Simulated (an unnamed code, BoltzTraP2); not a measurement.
# KNaF2 (invented, CuAu-ordered zincblende type): deformation potentials from strained cells

What does a small strain do to the gap and valleys of KNaF2 (invented, CuAu-ordered zincblende type)? The cell was relaxed beforehand at this level; its volume lies 2.1 % under that of the starting entry.

Program: the unnamed code. Level of theory: DFT PBEsol, scalar-relativistic, plane waves, PAW. Results are calculated unless marked as measured.

**1. The starting structure**

The structure is tetragonal, space group P-4m2 (No. 115). The conventional cell has a = 3.857 Å, b = 3.857 Å, c = 5.460 Å, α = 90.00°, β = 90.00°, γ = 90.00°. Nearest to Na lie 4 F at 2.24 Å. K has 4 F at 2.49 Å nearest. Nearest to F lie 2 Na at 2.24 Å and 2 K at 2.49 Å. Farther neighbours and most contacts between anions are not listed.

**2. Tight relaxation**

The runs that follow take small differences, which need a base closer to rest than an ordinary relaxation gives.

File input.yaml:

```yaml
crystal:
  lattice:
    - [3.8570561441, 0.0, 0.0]
    - [0.0, 3.8570561441, 0.0]
    - [0.0, 0.0, 5.4600967678]
  atoms:
    - { symbol: Na, position: [0.0, 0.0, 0.0] }
    - { symbol: K, position: [0.5, 0.5, 0.5] }
    - { symbol: F, position: [0.0, 0.5, 0.2101163795] }
    - { symbol: F, position: [0.5, 0.0, 0.7898836205] }
kpoints:
  mp_grid: { grid: [6, 6, 4] }
hamiltonian:
  xc: pbesol
scf:
  occupations: { method: fixed }
output:
  forces: true
  stress: true
  eigenvalues: true
relax:
  adjacent_minimum: "off"
  f_tol: 0.001
  max_steps: 60
  cell: { stress_tol: 0.01 }
```

The run is started by

```sh
$ dft run input.yaml --threads 2 --pin off --max-ram 5120MiB --backend cpu --events-out ev --progress --plain --runs-dir out
```

Numbers of over 12 decimals in the logs are rounded to 6 here.

The log of the run:

```text
Engine: dft, aarch64-unknown-linux-gnu
Pseudopotentials: kind: paw
Pseudopotential: Na, paw, valence charge 9, recommended cutoff 420 eV (normal), Na.paw
Pseudopotential: K, paw, valence charge 9, recommended cutoff 420 eV (normal), K.paw
Pseudopotential: F, paw, valence charge 7, recommended cutoff 420 eV (normal), F.paw
Functional definition: PBEsol
  exchange = pbesol_x
[...]
F+E_penalty+E_count = -4597.54885296 eV   max|allowed force component| = 6.269e-5 eV/Å   (the final SCF, on the basis selected at the relaxed cell)
  cell:  # Å, volume = 81.2437 Å³
    - [3.872208, 0, 0]
    - [0, 3.872208, 0.0]
    - [0, 0.0, 5.418411]
  atoms:
    - { symbol: Na, position: [0, 0, 0] }
    - { symbol: K, position: [0.500000, 0.500000, 0.5] }
    - { symbol: F, position: [0, 0.500000, 0.209543] }
    - { symbol: F, position: [0.500000, 0, 0.790457] }
[key lines of the parts left out:]
SCF converged after 6 iterations
Free energy (F): -4597.548853 eV
Fermi energy:    -0.401775 eV
P = ⅓ Tr σ = -0.0002 GPa (-0.002 kbar)
```

Run time: 21 s. Hardware: 2 threads of Arm Neoverse V2, shared host; peak memory 0.38 GiB; 41 s of CPU time.

Step by step:

| step | energy less that of the first step (eV) | largest force component (eV/Å) | pressure (GPa) | volume (Å³) |
| --- | --- | --- | --- | --- |
| 1 | 0.0000 | 0.0013 | 0.01 | 81.23 |
| 2 | 0.0000 | 0.0002 | 0.01 | 81.24 |
| 3 | 0.0001 | 0.0007 | -0.01 | 81.28 |
| 4 | 0.0000 | 0.0004 | 0.00 | 81.26 |
| 5* | 0.0000 | 0.0004 | 0.00 | 81.26 |
| 6 | 0.0000 | 0.0000 | 0.00 | 81.25 |
| 7 | 0.0000 | 0.0000 | 0.00 | 81.25 |
| 8* | 0.0002 | 0.0000 | 0.00 | 81.25 |
| 9 | 0.0002 | 0.0001 | 0.00 | 81.24 |
| 10* | 0.0002 | 0.0001 | 0.00 | 81.24 |

Relaxation steps marked * repeat the geometry before them on a plane-wave basis chosen anew for their cell, so energy and pressure can jump there.

Forces are held to the 8 operations that the run works with; a distortion that breaks them can't arise in this run.

| conventional cell, symmetrised | before | after | change |
| --- | --- | --- | --- |
| a (Å) | 3.857 | 3.872 | +0.4 % |
| b (Å) | 3.857 | 3.872 | +0.4 % |
| c (Å) | 5.460 | 5.418 | -0.8 % |
| volume (Å³/atom) | 20.31 | 20.31 | +0.0 % |

Final coordinates:

```xyz
4
Lattice="3.8722 0.0000 0.0000 0.0000 3.8722 0.0000 0.0000 0.0000 5.4184" Properties=species:S:1:pos:R:3 pbc="T T T"
Na    0.0000    0.0000    0.0000
K     1.9361    1.9361    2.7092
F     0.0000    1.9361    1.1354
F     1.9361    0.0000    4.2830
```

A gap read on the k-mesh alone can miss the band edges.

This step gave:

```
free energy                         : -4597.5489 eV
pressure                            : -1.77e-4 GPa
energy per atom                     : -1149.3872 eV
volume per atom                     : 20.31 Å³
VBM k                               : -0.5, -0.5, 0
CBM k                               : 0, 0, 0
gap on the ground-state mesh        : 5.127 eV
direct gap on the ground-state mesh : 5.368 eV
```

**3. Curvature at the band edges**

Central differences along 13 directions give the curvature at each extremum. Two step lengths are used, which the caption names.

File input.yaml:

```yaml
crystal:
  lattice:
    - [3.8722084572, 0.0, 0.0]
    - [0.0, 3.8722084572, 0.0]
    - [0.0, 0.0, 5.4184114252]
  atoms:
    - { symbol: Na, position: [0.0, 0.0, 0.0] }
    - { symbol: K, position: [0.5, 0.5, 0.5] }
    - { symbol: F, position: [0.0, 0.5, 0.2095428123] }
    - { symbol: F, position: [0.5, 0.0, 0.7904571877] }
kpoints:
  mp_grid: { grid: [6, 6, 4] }
hamiltonian:
  xc: pbesol
scf:
  occupations: { method: gaussian, width: 0.01 }
  n_extra_bands: 10
output:
  eigenvalues: true
  eigenstates:
    kpoints:
      - [0.0, 0.0, 0.0]
      - [0.004930249, 0.0, 0.0]
      - [0.0, 0.004930249, 0.0]
      - [0.0, 0.0, 0.006898936]
      - [0.003486212, 0.003486212, 0.0]
      - [0.003486212, -0.003486212, 0.0]
      - [0.003486212, 0.0, 0.004878284]
      - [0.003486212, 0.0, -0.004878284]
      [... 151 more points cut here ...]
checkpoint:
  read: start.run
  write: ck
  compress: false
  write_wavefunctions: false
  write_every: 100000
```

The log of the run:

```text
Warning: checkpoint.read: basis.xc_grid differs: saved 2, current 1 (points along each axis for each point of the dense box; where the key is left out runs that use forces, runs that use the stress, dielectric runs by a finite field, finite-displacement phonons, runs of phonons.displacement_patterns under a GGA or a meta-GGA, phonons by method: dfpt, dielectric runs by the response, runs on support functions, runs on [...]
[...]
--- Band table (eV; the first three rows and the last of 30) ---
  k-point 0: bands = [... 12 lower, -0.8118, -0.7046, -0.6429, -0.6429, 4.7259, 8.2204, 8.7283, 11.7895, ... 6 higher]
  k-point 1: bands = [... 12 lower, -0.8584, -0.8031, -0.5996, -0.5996, 5.1970, 7.6587, 9.1705, 11.0778, ... 6 higher]
  k-point 2: bands = [... 12 lower, -0.8929, -0.8929, -0.5683, -0.5683, 6.1276, 6.6682, 10.0758, 10.0797, ... 6 higher]
  k-point 29: bands = [... 12 lower, -0.7581, -0.7269, -0.6811, -0.6811, 7.9124, 8.5509, 8.5509, 11.0428, ... 6 higher]
[key lines of the parts left out:]
SCF converged after 3 iterations
Free energy (F): -4597.549106 eV
Fermi energy:    2.162088 eV
```

The job ended after 12 s (2 threads; peak memory 0.4 GiB).

Numbers from this step:

* free energy: -4597.5491 eV
* energy per atom: -1149.3873 eV
* gap: 5.128 eV
* gap on the ground-state mesh: 5.128 eV
* direct gap on the ground-state mesh: 5.369 eV
* least direct gap at the extrema: 5.369 eV

Principal masses from central differences at 0.008 and 0.03 1/Å; none where several bands meet, where no mass tensor could be fitted or where the gap at the point is too small for a parabola. Band extrema:

| band | point | k1 | k2 | k3 | valleys in the zone | degeneracy | E - E_VBM (eV) | direct gap there (eV) | m1 (m_e) | m2 (m_e) | m3 (m_e) | DOS mass of one valley (m_e) | conductivity mass (m_e) | non-parabolicity (1/eV) |
| --- | --- | --- | --- | --- | --- | --- | --- | --- | --- | --- | --- | --- | --- | --- |
| conduction | Γ | 0 | 0 | 0 | 1 | 1 | 5.128 | 5.369 | 0.614 | 0.614 | 0.64 | 0.622 | 0.622 | - |
| valence | M | -0.5 | -0.5 | 0 | 1 | 1 | 0 | 8.321 | 3.25 | 9.82 | 9.82 | 6.79 | 5.86 | - |
| valence | R | 0 | -0.5 | -0.5 | 2 | 1 | -0.1515 | 8.569 | 4.77 | 20.7 | 46.6 | 16.6 | 10.7 | - |

The refined gap is 5.128 eV, within a few meV of the value on the ground-state mesh.

**4. Strained cell: uniform, +0.5 %**

Uniform scaling of the cell gives the volume potentials and the stiffness against it.

The cell differs from the one that the last finished run ended in (a 3.872 → 3.892 Å, b 3.872 → 3.892 Å, c 5.418 → 5.446 Å).

File input.yaml:

```yaml
crystal:
  lattice:
    - [3.8915694995, 0.0, 0.0]
    - [0.0, 3.8915694995, 0.0]
    - [0.0, 0.0, 5.4455034823]
  atoms:
    - { symbol: Na, position: [0.0, 0.0, 0.0] }
    - { symbol: K, position: [0.5, 0.5, 0.5] }
    - { symbol: F, position: [0.0, 0.5, 0.2095428123] }
    - { symbol: F, position: [0.5, 0.0, 0.7904571877] }
kpoints:
  mp_grid: { grid: [6, 6, 4] }
hamiltonian:
  xc: pbesol
scf:
  occupations: { method: gaussian, width: 0.01 }
  n_extra_bands: 7
output:
  forces: true
  stress: true
  eigenvalues: true
  eigenstates: { kpoints: [[0.0, 0.0, 0.0], [0.5, 0.5, 0.0]] }
  write_potential: true
  volumetric_format: npy
relax:
  adjacent_minimum: "off"
  f_tol: 0.002
  max_steps: 30
```

The log of the run:

```text
[...]
k-point 29: bands = [... 12 lower, -0.8327, -0.8015, -0.7584, -0.7584, 7.8125, 8.4300, 8.4300, 10.8883, ... 3 higher]
--- Relaxed structure (3 steps of the walk, 3 accepted, 0 SCFs on fresh bases) ---
  F+E_penalty+E_count = -4597.54749836 eV   max|allowed force component| = 2.567e-5 eV/Å
  atoms:
    - { symbol: Na, position: [0, 0.0, 0.0] }
    - { symbol: K, position: [0.5, 0.5, 0.5] }
    - { symbol: F, position: [0, 0.5, 0.210050] }
    - { symbol: F, position: [0.5, 0.0, 0.789950] }
[key lines of the parts left out:]
SCF converged after 5 iterations
Free energy (F): -4597.547498 eV
Fermi energy:    2.061177 eV
P = ⅓ Tr σ = -0.3921 GPa (-3.921 kbar)
```

It took 7.7 s on 2 threads; peak memory 0.38 GiB; 15 s of CPU time.

Hardly anything moved in the relaxation; the energy changed by under 0.2 meV an atom.

From the run's Fermi level; bands 1 to 16 are filled. Levels at the listed points:

| k1 | k2 | k3 | band 14 (eV) | band 15 (eV) | band 16 (eV) | band 17 (eV) | band 18 (eV) | band 19 (eV) |
| --- | --- | --- | --- | --- | --- | --- | --- | --- |
| 0 | 0 | 0 | -2.838 | -2.779 | -2.779 | 2.548 | 6.045 | 6.551 |
| 0.5 | 0.5 | 0 | -2.837 | -2.837 | -2.548 | 5.756 | 6.393 | 6.393 |

The pressure is -0.39 GPa.

**5. Strained cell: uniform, -0.5 %**

The opposite sign, so that central differences cancel the even orders.

The cell differs from the one that the last finished run ended in (a 3.892 → 3.853 Å, b 3.892 → 3.853 Å, c 5.446 → 5.391 Å).

Edit input.yaml of step 4 so:

```diff
@@ -2,5 +2,5 @@
   lattice:
-    - [3.8915694995, 0.0, 0.0]
-    - [0.0, 3.8915694995, 0.0]
-    - [0.0, 0.0, 5.4455034823]
+    - [3.8528474149, 0.0, 0.0]
+    - [0.0, 3.8528474149, 0.0]
+    - [0.0, 0.0, 5.3913193681]
   atoms:
```

The log of the run:

```text
[...]
Crystal: 4 atoms, lattice volume = 80.031 Å³
Basis set: ecut = 420 eV, 1531 PW (Γ), exchange–correlation on 54×54×80 points (8 copies of the dense FFT grid, shifted against one another)
Bands: 23, of which v1, the nominal top of the filled ones, is band 16 counted from 1 (15 counted from 0)
Symmetry: 8 space group operations
[...]
--- Relaxed structure (3 steps of the walk, 3 accepted, 0 SCFs on fresh bases) ---
  F+E_penalty+E_count = -4597.54746404 eV   max|allowed force component| = 7.740e-6 eV/Å
  atoms:
    - { symbol: Na, position: [0, 0.0, 0.0] }
    - { symbol: K, position: [0.500000, 0.500000, 0.500000] }
    - { symbol: F, position: [0, 0.500000, 0.209035] }
    - { symbol: F, position: [0.500000, 0.0, 0.790965] }
[key lines of the parts left out:]
SCF converged after 5 iterations
Free energy (F): -4597.547464 eV
Fermi energy:    2.265016 eV
P = ⅓ Tr σ = 0.4231 GPa (4.231 kbar)
```

Run time: 7.2 s. Hardware: 2 threads; peak memory 0.38 GiB; 14 s of CPU time.

No atom moved by 0.005 Å in the relaxation.

From the run's Fermi level; bands 1 to 16 are filled. Levels at the listed points:

| k1 | k2 | k3 | band 14 (eV) | band 15 (eV) | band 16 (eV) | band 17 (eV) | band 18 (eV) | band 19 (eV) |
| --- | --- | --- | --- | --- | --- | --- | --- | --- |
| 0 | 0 | 0 | -2.895 | -2.831 | -2.831 | 2.579 | 6.069 | 6.582 |
| 0.5 | 0.5 | 0 | -2.888 | -2.888 | -2.579 | 5.758 | 6.444 | 6.444 |

The pressure is 0.42 GPa.

**6. Strained cell: along x, +0.5 %**

A stretch along x gives the potentials and stresses for that axis.

The cell differs from the one that the last finished run ended in (a 3.853 → 3.892 Å, b 3.853 → 3.872 Å, c 5.391 → 5.418 Å).

Edit input.yaml of step 5 so:

```diff
@@ -2,5 +2,5 @@
   lattice:
-    - [3.8528474149, 0.0, 0.0]
-    - [0.0, 3.8528474149, 0.0]
-    - [0.0, 0.0, 5.3913193681]
+    - [3.8915694995, 0.0, 0.0]
+    - [0.0, 3.8722084572, 0.0]
+    - [0.0, 0.0, 5.4184114252]
   atoms:
```

The log of the run:

```text
[...]
Crystal: 4 atoms, lattice volume = 81.650 Å³
Basis set: ecut = 420 eV, 1603 PW (Γ), exchange–correlation on 54×54×80 points (8 copies of the dense FFT grid, shifted against one another)
Bands: 23, of which v1, the nominal top of the filled ones, is band 16 counted from 1 (15 counted from 0)
Symmetry: 4 space group operations
[...]
--- Relaxed structure (4 steps of the walk, 4 accepted, 0 SCFs on fresh bases) ---
  F+E_penalty+E_count = -4597.54859728 eV   max|allowed force component| = 4.079e-5 eV/Å
  atoms:
    - { symbol: Na, position: [0, 0, -0.000402309] }
    - { symbol: K, position: [0.500000, 0.500000, 0.499357] }
    - { symbol: F, position: [0, 0.500000, 0.210094] }
    - { symbol: F, position: [0.500000, 0, 0.790951] }
[key lines of the parts left out:]
SCF converged after 4 iterations
Free energy (F): -4597.548597 eV
Fermi energy:    2.128359 eV
P = ⅓ Tr σ = -0.1366 GPa (-1.366 kbar)
```

Elapsed: 14 s, on 2 threads; peak memory 0.41 GiB.

No atom moved by 0.005 Å in the relaxation.

From the run's Fermi level; bands 1 to 16 are filled. Levels at the listed points:

| k1 | k2 | k3 | band 14 (eV) | band 15 (eV) | band 16 (eV) | band 17 (eV) | band 18 (eV) | band 19 (eV) |
| --- | --- | --- | --- | --- | --- | --- | --- | --- |
| 0 | 0 | 0 | -2.857 | -2.802 | -2.791 | 2.558 | 6.058 | 6.568 |
| 0.5 | 0.5 | 0 | -2.855 | -2.852 | -2.558 | 5.757 | 6.403 | 6.413 |

**7. Strained cell: along x, -0.5 %**

The same strain reversed: the difference of the two runs gives the linear term.

The cell differs from the one that the last finished run ended in (a 3.892 → 3.853 Å).

Edit input.yaml of step 6 so:

```diff
@@ -2,3 +2,3 @@
   lattice:
-    - [3.8915694995, 0.0, 0.0]
+    - [3.8528474149, 0.0, 0.0]
     - [0.0, 3.8722084572, 0.0]
```

The log of the run:

```text
[...]
Crystal: 4 atoms, lattice volume = 80.837 Å³
Basis set: ecut = 420 eV, 1571 PW (Γ), exchange–correlation on 54×54×80 points (8 copies of the dense FFT grid, shifted against one another)
Bands: 23, of which v1, the nominal top of the filled ones, is band 16 counted from 1 (15 counted from 0)
Symmetry: 4 space group operations
[...]
--- Relaxed structure (4 steps of the walk, 4 accepted, 0 SCFs on fresh bases) ---
  F+E_penalty+E_count = -4597.54868161 eV   max|allowed force component| = 7.148e-5 eV/Å
  atoms:
    - { symbol: Na, position: [0.0, 0, 0.000420187] }
    - { symbol: K, position: [0.500000, 0.500000, 0.500646] }
    - { symbol: F, position: [0.0, 0.500000, 0.208982] }
    - { symbol: F, position: [0.500000, 0, 0.789953] }
[key lines of the parts left out:]
SCF converged after 4 iterations
Free energy (F): -4597.548682 eV
Fermi energy:    2.195563 eV
P = ⅓ Tr σ = 0.1391 GPa (1.391 kbar)
```

Elapsed: 14 s, on 2 threads; peak memory 0.4 GiB.

No atom moved by 0.005 Å in the relaxation.

From the run's Fermi level; bands 1 to 16 are filled. Levels at the listed points:

| k1 | k2 | k3 | band 14 (eV) | band 15 (eV) | band 16 (eV) | band 17 (eV) | band 18 (eV) | band 19 (eV) |
| --- | --- | --- | --- | --- | --- | --- | --- | --- |
| 0 | 0 | 0 | -2.876 | -2.818 | -2.807 | 2.569 | 6.056 | 6.566 |
| 0.5 | 0.5 | 0 | -2.872 | -2.869 | -2.569 | 5.758 | 6.424 | 6.435 |

**8. Strained cell: along z, +0.5 %**

A stretch along z gives the potentials and stresses for that axis.

The cell differs from the one that the last finished run ended in (a 3.853 → 3.872 Å, c 5.418 → 5.446 Å).

Edit input.yaml of step 7 so:

```diff
@@ -2,5 +2,5 @@
   lattice:
-    - [3.8528474149, 0.0, 0.0]
+    - [3.8722084572, 0.0, 0.0]
     - [0.0, 3.8722084572, 0.0]
-    - [0.0, 0.0, 5.4184114252]
+    - [0.0, 0.0, 5.4455034823]
   atoms:
```

The log of the run:

```text
[...]
Crystal: 4 atoms, lattice volume = 81.650 Å³
Basis set: ecut = 420 eV, 1603 PW (Γ), exchange–correlation on 54×54×80 points (8 copies of the dense FFT grid, shifted against one another)
Bands: 23, of which v1, the nominal top of the filled ones, is band 16 counted from 1 (15 counted from 0)
Symmetry: 8 space group operations
[...]
--- Relaxed structure (3 steps of the walk, 3 accepted, 0 SCFs on fresh bases) ---
  F+E_penalty+E_count = -4597.54877270 eV   max|allowed force component| = 2.409e-5 eV/Å
  atoms:
    - { symbol: Na, position: [0, 0.0, 0.0] }
    - { symbol: K, position: [0.500000, 0.500000, 0.500000] }
    - { symbol: F, position: [0, 0.500000, 0.209983] }
    - { symbol: F, position: [0.500000, 0.0, 0.790017] }
[key lines of the parts left out:]
SCF converged after 5 iterations
Free energy (F): -4597.548773 eV
Fermi energy:    2.127295 eV
P = ⅓ Tr σ = -0.1305 GPa (-1.305 kbar)
```

Wall time 7.4 s (2 threads); peak memory 0.38 GiB.

(Part 1 of 2 ends here.)

[Launcher and loader lines and one remark on files are left out of these logs.]

[Logs are printed without paths, hosts, clocks, repeated set-up lines and the standing remarks that a program may print on its own settings, such as how far it seeks lower states.]

[Hosts, paths, dates, database ids (printed as entryN), source tags and the programs' standing remarks are cut or masked in the printed files.]
